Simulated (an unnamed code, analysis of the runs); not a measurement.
# Scatterers in a linear C chain

Which defect blocks the current most, and in which spin?

Method: DFT LDA, plane waves, PAW; relaxation of a chain's period, in the first sound run; inputs show where later runs differ, in the unnamed code.

This is a report of a sequence of runs, with most program output left out.

## (1) The starting structure

The cell holds 1 atom: 1 C. Cell: a = 7.500 Å, b = 7.500 Å, c = 1.414 Å, α = 90.0°, β = 90.0°, γ = 90.0°. Vacuum lies along a and b. The structure's axis is c.

## (2) The relaxed wire

Band widths follow the bond lengths, so the chain is relaxed first. The atoms and the third cell vector are free; the box across stays fixed as vacuum. Moments are seeded so that a magnetic state can form if it lies lower. A Fermi-Dirac smearing is set since the result may be a metal. The pressure printed is a third of the stress's trace over the whole box, vacuum included; only the stress along the axis is relaxed.

Contents of input.yaml:

```yaml
crystal:
  lattice:
    - [7.5, 0.0, 0.0]
    - [0.0, 7.5, 0.0]
    - [0.0, 0.0, 1.4136]
  atoms:
    - { symbol: C, position: [0.5, 0.5, 0.0], spin: 0.3 }
magnetization:
  spin_polarized: true
kpoints:
  mp_grid: { grid: [1, 1, 57] }
scf:
  occupations: { method: fermi_dirac, width: 0.05 }
hamiltonian:
  xc: lda
relax:
  cell: { fix: [a, b, alpha, beta, gamma] }
  max_steps: 60
```

The run is started by

```sh
$ dft run input.yaml --threads 4 --pin off --max-ram 8192MiB --backend cpu --events-out ev --progress --plain --runs-dir out
```

Run time: 3.3 s. Hardware: 4 threads of AMD EPYC 9R14 (Zen 4), shared host; peak memory 0.36 GiB.

The steps of the relaxation:

```csv
step,energy less that of the first step (eV),largest force component (eV/Å),pressure (GPa),volume (Å³)
1,0.0000,0.0000,-7.04,79.52
2,-0.4227,0.0000,-4.19,75.59
3,-0.5855,0.0000,0.06,71.71
4,-0.5855,0.0000,0.02,71.74
5*,-0.5838,0.0000,-0.01,71.74
```

Relaxation steps marked * repeat the geometry before them on a plane-wave basis chosen anew for their cell, so energy and pressure can jump there.

```csv
cell as run,before,after,change
c (Å),1.414,1.275,-9.8 %
```

Final coordinates:

```xyz
1
Lattice="7.5000 0.0000 0.0000 0.0000 7.5000 0.0000 0.0000 0.0000 1.2754" Properties=species:S:1:pos:R:3
C     3.7500    3.7500    0.0000
```

Numbers from this step:

- energy at zero smearing: -241.7747 eV
- cell length along the wire: 1.275 Å

The cell's length comes to 1.275 Å with no moment.

## (3) The perfect wire

This step: DFT LDA, plane waves, PAW; channels and complex bands of a perfect chain (unnamed code).

At the relaxed period the Bloch states of the perfect chain are found at each energy: those that move forward count the open channels, and those that decay describe how a disturbance dies away inside the wire itself. An energy step of 0.035 eV is under the 0.039 eV that the program asks for its thermal average at 300 K.

Contents of input.yaml:

```yaml
crystal:
  lattice:
    - [7.5, 0.0, 0.0]
    - [0.0, 7.5, 0.0]
    - [0.0, 0.0, 1.2754223392]
  atoms:
    - { symbol: C, position: [0.5, 0.5, 0.0] }
kpoints:
  mp_grid: { grid: [1, 1, 63] }
scf:
  occupations: { method: fermi_dirac, width: 0.05 }
hamiltonian:
  xc: lda
output:
  transmission:
    e_range: [-2, 2]
    de: 0.035
    kmesh: [1, 1]
    reduced_basis: true
    leads: [[0, 0]]
```

Run time: 2.8 s. Hardware: 4 threads; peak memory 0.4 GiB.

Numbers from this step:

- energy at zero smearing: -241.7753 eV
- channels at the energy nearest the Fermi level, one spin: 2
- conductance of the lead as this run defines it: 2.000 G₀
- band gap: 0 eV

The open channels of the lead, one spin stays at 2 for energy from -2 to 1.99 eV.

The slowest values at each energy, most degenerate partners merged, listed up to 1.5 1/Å. The Im kz of the slowest decaying states by energy, zero at the Fermi level:

```csv
energy (eV),decay 1 (Å⁻¹),decay 2 (Å⁻¹),decay 3 (Å⁻¹),decay 4 (Å⁻¹)
-2.000,0.925,1.30,1.49,-
-1.790,0.927,1.27,1.47,-
-1.615,0.929,1.26,1.45,-
-1.405,0.93,1.23,1.43,1.48
-1.195,0.931,1.21,1.42,1.46
-0.985,0.931,1.19,1.40,1.44
-0.810,0.931,1.17,1.38,1.43
-0.600,0.931,1.14,1.36,1.41
-0.390,0.930,1.12,1.34,1.39
-0.215,0.929,1.09,1.32,1.37
-0.005,0.927,1.07,1.30,1.35
0.205,0.925,1.04,1.28,1.33
0.415,0.922,1.01,1.26,1.31
0.590,0.920,0.989,1.24,1.29
0.800,0.916,0.960,1.22,1.27
1.010,0.912,0.930,1.19,1.25
1.185,0.904,0.909,1.17,1.23
1.395,0.872,0.904,1.15,1.21
1.605,0.838,0.899,1.13,1.18
1.815,0.804,0.893,1.10,1.16
```

By hand: the program gives 2.7549 × 10^14 S/m² over the cell's cross-section of 56.25 Å² = 5.625 × 10^-19 m², so one cell conducts 1.550 × 10^-4 S. Divided by G0 = 2e²/h = 7.748 × 10^-5 S this is 2.00 G0, a resistance of 6.45 kΩ.

At the computed energy nearest the Fermi level there are 2 channels a spin, and the thermal average gives 2.00 G₀.

## (4) Relaxing the junction, 16 atoms, defect two C replaced by Tl, 2 periods apart

This step: DFT LDA, plane waves, PAW; relaxation of a junction in a chain, ends held (unnamed code).

System of this step: linear C chain, two C replaced by Tl, 2 periods apart. The cell holds 16 atoms: 14 C and 2 Tl. Its edges and angles: a = 7.500 Å, b = 7.500 Å, c = 22.891 Å, α = 90.0°, β = 90.0°, γ = 90.0°. Regions: held atoms, 8 atoms (8 C); free atoms, 8 atoms (6 C and 2 Tl). Vacuum lies along a and b. The structure's axis is c.

8 atoms at the defect are free to relax, while 8 stay where the perfect chain has them, so that the ends still repeat as a lead.

Contents of input.yaml:

```yaml
crystal:
  lattice:
    - [7.5, 0.0, 0.0]
    - [0.0, 7.5, 0.0]
    - [0.0, 0.0, 22.8907574274]
  atoms:
    - { symbol: C, position: [0.5, 0.5, 0.0] }
    - { symbol: C, position: [0.5, 0.5, 0.055717787] }
    - { symbol: C, position: [0.5, 0.5, 0.111435573] }
    - { symbol: C, position: [0.5, 0.5, 0.16715336] }
    - { symbol: C, position: [0.5, 0.5, 0.222871147] }
    - { symbol: C, position: [0.5, 0.5, 0.278588933] }
    - { symbol: C, position: [0.5, 0.5, 0.33430672] }
    - { symbol: Tl, position: [0.5, 0.5, 0.41715336] }
    - { symbol: C, position: [0.5, 0.5, 0.5] }
    - { symbol: Tl, position: [0.5, 0.5, 0.58284664] }
    - { symbol: C, position: [0.5, 0.5, 0.66569328] }
    - { symbol: C, position: [0.5, 0.5, 0.721411067] }
    - { symbol: C, position: [0.5, 0.5, 0.777128853] }
    - { symbol: C, position: [0.5, 0.5, 0.83284664] }
    - { symbol: C, position: [0.5, 0.5, 0.888564427] }
    - { symbol: C, position: [0.5, 0.5, 0.944282213] }
kpoints:
  mp_grid: { grid: [1, 1, 3] }
scf:
  occupations: { method: fermi_dirac, width: 0.05 }
hamiltonian:
  xc: lda
relax:
  constraints: [{ sites: [0, 1, 2, 3, 12, 13, 14, 15] }]
  f_tol: 0.03
  max_steps: 40
```

It took 7.5 s on 4 threads; peak memory 1.1 GiB.

Step by step:

```csv
step,energy less that of the first step (eV),largest force component (eV/Å)
1,0.0000,3.2460
2,-0.1415,1.2555
3,-0.1571,0.0886
4,-0.1572,0.0113
```

The atoms that moved most (Å):

```csv
atom,dx,dy,dz,length
C7,0.000,0.000,-0.035,0.035
Tl10,0.000,0.000,-0.024,0.024
C5,0.000,0.000,-0.023,0.023
C12,0.000,0.000,-0.021,0.021
C11,0.000,0.000,0.013,0.013
C9,0.000,0.000,-0.010,0.010
```

This step gave:

```yaml
energy_at_zero_smearing: -25669.3981 eV
```

The largest force component on a free atom ends at 0.011 eV/Å, under the limit of 0.03. The first Tl ends nearest to C at 1.88 Å and C at 1.94 Å.

## (5) Transmission between the leads, 16 atoms, defect two C replaced by Tl, 2 periods apart

This step: DFT LDA, plane waves, PAW; transmission of a junction in a chain (unnamed code).

The cell is now read as a scatterer between two semi-infinite leads, named by two sites one period apart. The scattering states in its self-consistent potential are matched to the leads' states at each energy. One point across is taken, as for a wire in vacuum.

Contents of input.yaml:

```yaml
crystal:
  lattice:
    - [7.5, 0.0, 0.0]
    - [0.0, 7.5, 0.0]
    - [0.0, 0.0, 22.8907574274]
  atoms:
    - { symbol: C, position: [0.5, 0.5, 0.0] }
    - { symbol: C, position: [0.5, 0.5, 0.055717787] }
    - { symbol: C, position: [0.5, 0.5, 0.111435573] }
    - { symbol: C, position: [0.5, 0.5, 0.16715336] }
    - { symbol: C, position: [0.5, 0.5, 0.2218779786] }
    - { symbol: C, position: [0.5, 0.5, 0.2786444169] }
    - { symbol: C, position: [0.5, 0.5, 0.3327868933] }
    - { symbol: Tl, position: [0.5, 0.5, 0.4173295667] }
    - { symbol: C, position: [0.5, 0.5, 0.4995531142] }
    - { symbol: Tl, position: [0.5, 0.5, 0.5817771389] }
    - { symbol: C, position: [0.5, 0.5, 0.6662665552] }
    - { symbol: C, position: [0.5, 0.5, 0.7204794862] }
    - { symbol: C, position: [0.5, 0.5, 0.777128853] }
    - { symbol: C, position: [0.5, 0.5, 0.83284664] }
    - { symbol: C, position: [0.5, 0.5, 0.888564427] }
    - { symbol: C, position: [0.5, 0.5, 0.944282213] }
kpoints:
  mp_grid: { grid: [1, 1, 6] }
scf:
  occupations: { method: fermi_dirac, width: 0.05 }
hamiltonian:
  xc: lda
output:
  transmission:
    e_range: [-2, 2]
    de: 0.035
    kmesh: [1, 1]
    reduced_basis: true
    leads: [[15, 0]]
  dos: { projected: true, e_range: [-4, 3] }
  write_potential: true
  write_density: true
  volumetric_format: npy
  elf: true
```

Wall time 19 s (4 threads); peak memory 1.6 GiB; 61 s of CPU time.

This step gave:

* energy at zero smearing: -25669.4174 eV
* transmission at the energy nearest the Fermi level, one spin: 0.3835
* step of the lead's Hamiltonian: 14.4 meV
* conductance of the junction: 0.3832 G₀

Transmission, one spin against energy, zero at the Fermi level:

energy (eV), transmission, one spin and a bar:
```
   -2.000       0.05 
   -1.895       0.07 
   -1.790       0.09 #
   -1.685       0.12 #
   -1.615       0.14 #
   -1.510       0.20 ##
   -1.405       0.30 ####
   -1.300       0.46 ######
   -1.195       0.73 ###########
   -1.090       1.18 #################
   -0.985       1.73 ##########################
   -0.915       1.97 ##############################
   -0.880       2.00 ##############################
   -0.810       1.86 ############################
   -0.705       1.45 ######################
   -0.600       1.08 ################
   -0.495       0.82 ############
   -0.390       0.65 #########
   -0.285       0.54 #######
   -0.215       0.48 #######
   -0.110       0.42 ######
   -0.005       0.38 #####
    0.100       0.36 #####
    0.205       0.34 ####
    0.310       0.32 ####
    0.415       0.32 ####
    0.485       0.32 ####
    0.590       0.32 ####
    0.695       0.33 ####
    0.800       0.34 ####
    0.905       0.35 #####
    1.010       0.37 #####
    1.115       0.40 #####
    1.185       0.42 ######
    1.290       0.46 ######
    1.395       0.51 #######
    1.500       0.57 ########
    1.605       0.64 #########
    1.710       0.73 ##########
    1.815       0.83 ############
    1.885       0.91 #############
```

The open channels of the lead, one spin stays at 2 for energy from -2 to 1.99 eV.

Projected DOS an atom over height of the atomic layer and energy from the Fermi level. Layers: C C C C C C C Tl C Tl C C C C C C (hydrogen named only where alone); broadened by a Gaussian of 0.15 eV, since few k-points sample the long cell.

Ten even steps from '0' (0.00 states/eV) to '9' (3.45 states/eV), each cell a mean:
```
0201101101101102
0100000101000001
0000000000000000
0000000000000000
0000000000000000
2020201020102020
2020201010202020
0000000000000000
0000000141000000
0000000292000000
0000000141000000
0000000000000000
0201202111202103
0100101010101001
0000000000000000
0000000000000000
2002012000210210
2002012000210200
0000000000000000
0000000000000000
0230032000230032
0110011000110011
```
Columns: height of the atomic layer (Å) from 0 to 21.6 (not evenly spaced); rows upwards: energy from the Fermi level (eV) from -3.98 to 1.47.

ELF in the ca plane at fractional y = 0.500, with atoms of C and Tl within 0.2 Å of it. It is the smooth field of the valence electrons, not physical close to the nuclei.

Values, 11 rows by 16 columns, each cell a mean:
```
0.00 0.00 0.00 0.00 0.00 0.00 0.00 0.00 0.00 0.01 0.00 0.00 0.01 0.00 0.00 0.00
0.00 0.00 0.00 0.00 0.01 0.00 0.01 0.02 0.03 0.06 0.08 0.08 0.06 0.04 0.02 0.01
0.07 0.08 0.07 0.07 0.09 0.06 0.11 0.13 0.14 0.19 0.26 0.27 0.19 0.15 0.13 0.11
0.42 0.44 0.42 0.42 0.46 0.37 0.48 0.48 0.30 0.32 0.49 0.52 0.32 0.30 0.46 0.49
0.72 0.73 0.67 0.66 0.68 0.71 0.73 0.66 0.34 0.26 0.61 0.64 0.27 0.30 0.66 0.74
0.61 0.63 0.50 0.45 0.50 0.63 0.59 0.47 0.25 0.09 0.51 0.49 0.12 0.18 0.49 0.62
0.69 0.71 0.67 0.66 0.69 0.67 0.72 0.68 0.36 0.33 0.61 0.65 0.33 0.34 0.66 0.73
0.29 0.31 0.29 0.29 0.32 0.24 0.35 0.36 0.26 0.29 0.42 0.45 0.29 0.26 0.35 0.36
0.03 0.04 0.04 0.03 0.04 0.03 0.06 0.08 0.10 0.15 0.20 0.20 0.15 0.11 0.08 0.06
0.00 0.00 0.00 0.00 0.00 0.00 0.00 0.01 0.02 0.04 0.04 0.04 0.04 0.02 0.01 0.00
0.00 0.00 0.00 0.00 0.00 0.00 0.00 0.00 0.00 0.00 0.00 0.00 0.00 0.00 0.00 0.00
```
Columns run along c (16.0 Å, from fractional 0.03 to 0.72 of the cell), rows up along a (7.5 Å). Atoms in or near the plane, at fractional coordinates: C at (0.06, 0.50), C at (0.11, 0.50), C at (0.17, 0.50), C at (0.22, 0.50), C at (0.28, 0.50), C at (0.33, 0.50), Tl at (0.42, 0.50), C at (0.50, 0.50), Tl at (0.58, 0.50), C at (0.67, 0.50), C at (0.72, 0.50).

Valence density in the ca plane at fractional y = 0.500, with atoms of C and Tl within 0.2 Å of it. It is the smooth field of the valence electrons, not physical close to the nuclei.

Ten steps, logarithmic in the rise over the least value, from '0' (0.0 e/Å³) to '9' (8.0 e/Å³), each cell a mean:
```
00000000000000000000000000000000000000000000
00000000000000000000000000000000000000000000
00000000000000000000000000000000000000000000
00000000000000000000000000000000000000000000
00000000000000000000000000000000000000000000
00000000000000000000000111110111011110000000
11111111111111111222211233222222223332112222
44444443444444334444433456543444345654334444
66666666666666666666655688755565567876556666
77677777777777776777665799866666669996566777
66666666666766666676665799865666568986566676
55555555555555455555544577644554456765445555
22222222222222222223222344332333234443222322
11111111111111111111111122111111111211111111
00000000000000000000000000000000000000000000
00000000000000000000000000000000000000000000
00000000000000000000000000000000000000000000
00000000000000000000000000000000000000000000
00000000000000000000000000000000000000000000
00000000000000000000000000000000000000000000
```
Columns run along c (16.0 Å, from fractional 0.03 to 0.72 of the cell), rows up along a (7.5 Å). Atoms in or near the plane, at fractional coordinates: C at (0.06, 0.50), C at (0.11, 0.50), C at (0.17, 0.50), C at (0.22, 0.50), C at (0.28, 0.50), C at (0.33, 0.50), Tl at (0.42, 0.50), C at (0.50, 0.50), Tl at (0.58, 0.50), C at (0.67, 0.50), C at (0.72, 0.50).

Electrostatic potential energy in the ca plane at fractional y = 0.500, with atoms of C and Tl within 0.2 Å of it. With pseudopotentials it is smooth inside the atoms' cores, unlike the true potential.

Ten even steps from '0' (-58 eV) to '9' (2 eV), each cell a mean:
```
99999999999999999999999999999999999999999999
99999999999999999999999999999999999999999999
99999999999999999999999999999999999999999999
99999999999999999999999999999999999999999999
99999999999999999999999999999999999999999999
99999999999999999999999999999999999999999999
99999999999999999999999888899999998889999999
88889888888988888898888744589888875457888898
65246326524633652463367311257425741114762363
21002002100200210020045112135001621212620020
33014104201400420140056211146203631113740141
87678768767866876786688522378767863236886787
99999999999999999999999876789999987678999999
99999999999999999999999999999999999999999999
99999999999999999999999999999999999999999999
99999999999999999999999999999999999999999999
99999999999999999999999999999999999999999999
99999999999999999999999999999999999999999999
99999999999999999999999999999999999999999999
99999999999999999999999999999999999999999999
```
Columns run along c (16.0 Å, from fractional 0.03 to 0.72 of the cell; values clipped at the 3rd and 97th percentile), rows up along a (7.5 Å). Atoms in or near the plane, at fractional coordinates: C at (0.06, 0.50), C at (0.11, 0.50), C at (0.17, 0.50), C at (0.22, 0.50), C at (0.28, 0.50), C at (0.33, 0.50), Tl at (0.42, 0.50), C at (0.50, 0.50), Tl at (0.58, 0.50), C at (0.67, 0.50), C at (0.72, 0.50).

By hand: the program gives 5.2782 × 10^13 S/m² over the cell's cross-section of 56.25 Å² = 5.625 × 10^-19 m², so one cell conducts 2.969 × 10^-5 S. Divided by G0 = 2e²/h = 7.748 × 10^-5 S this is 0.383 G0, a resistance of 33.7 kΩ.

The conductance is 0.383 G₀, with 2 channels a spin open in the lead. The lead's Hamiltonian steps by 14.4 meV, which the program lets pass, though it counts in the error estimate.

## (6) Landauer integrals, 16 atoms

This step: Landauer integrals over the computed T(E), interpolated linearly between its energies (analysis of the runs above).

Conductance and thermopower are moments of T(E) over the thermal window; sliding the window along E stands for a gate that leaves T(E) rigid.

Numbers from this step:

| Property | Result |
| --- | --- |
| conductance at 300 K, interpolated from T(E) | 0.3833 G₀ |
| thermopower at 300 K | 6.209 μV/K |
| Lorenz number over L0 | 1.008 |

T(E) held rigid; rough near sharp steps of T(E). The conductance at 300 K by shift of the leads' level:

```csv
shift of the leads' level (eV),conductance at 300 K (G₀)
-1.65,0.131
-1.55,0.181
-1.45,0.258
-1.40,0.313
-1.30,0.472
-1.20,0.736
-1.10,1.14
-1.05,1.39
-0.95,1.83
-0.85,1.92
-0.75,1.63
-0.65,1.25
-0.60,1.09
-0.50,0.840
-0.40,0.670
-0.30,0.556
-0.20,0.477
-0.15,0.447
-0.05,0.401
0.05,0.368
0.15,0.346
0.20,0.338
0.30,0.326
0.40,0.319
0.50,0.318
0.60,0.320
0.65,0.323
0.75,0.332
0.85,0.345
0.95,0.362
1.05,0.385
1.10,0.398
1.20,0.430
1.30,0.468
1.40,0.515
1.45,0.541
1.55,0.603
1.65,0.677
```

T(E) held rigid; rough near sharp steps of T(E). The thermopower at 300 K by shift of the leads' level:

shift of the leads' level (eV), thermopower at 300 K (μV/K) and a bar from the least value:
```
    -1.65      -22.6 ######
    -1.55      -24.9 #####
    -1.40      -29.1 ##
    -1.30      -31.8 #
    -1.20      -33.2 
    -1.10      -30.2 ##
    -0.95      -11.8 ############
    -0.85        5.0 #####################
    -0.75       16.4 ############################
    -0.65       20.2 ##############################
    -0.50       18.0 #############################
    -0.40       15.2 ###########################
    -0.30       12.5 ##########################
    -0.15        9.0 ########################
    -0.05        7.1 #######################
     0.05        5.4 ######################
     0.15        3.9 #####################
     0.30        2.0 ####################
     0.40        0.9 ###################
     0.50       -0.1 ###################
     0.65       -1.5 ##################
     0.75       -2.4 #################
     0.85       -3.2 #################
     0.95       -4.0 ################
     1.10       -5.2 ################
     1.20       -5.9 ###############
     1.30       -6.6 ###############
     1.40       -7.3 ###############
     1.55       -8.2 ##############
     1.65       -8.7 ##############
```

The two levels move by half the bias each and T(E) is held rigid. Current from the zero-bias T(E) against bias:

```csv
bias (V),current from the zero-bias T(E) (μA)
0.000,0
0.100,2.97
0.200,5.97
0.300,9.01
0.400,12.1
0.500,15.3
0.600,18.7
0.700,22.2
0.800,25.9
0.900,29.9
1.000,34.2
1.100,38.8
1.200,44.0
1.300,49.8
1.400,56.3
1.500,63.5
1.600,71.4
1.700,80.0
1.800,88.8
1.900,97.5
2.000,106
```

By hand, Mott's formula: S = −(π²k²T/3e) d ln T/dE, and π²k²T/3e = 7.33 μV/K × eV at 300 K. The computed T is 0.409 at -0.075 eV and 0.363 at +0.065 eV, so d ln T/dE ≈ -0.849 per eV and S ≈ 6.22 μV/K, against 6.21 from the integrals.

The thermopower is 6.21 μV/K. The Lorenz ratio is 1.01, where the Wiedemann-Franz law gives 1. Moving the level by up to 0.1 eV either way gives 4.6 to 8.0 μV/K.

(Continued in part 2 of 2.)

[Logs are printed without paths, hosts, clocks, repeated set-up lines and the standing remarks that a program may print on its own settings, such as how far it seeks lower states.]

[Hosts, paths, dates, database ids (printed as entryN), source tags and the programs' standing remarks are cut or masked in the printed files.]
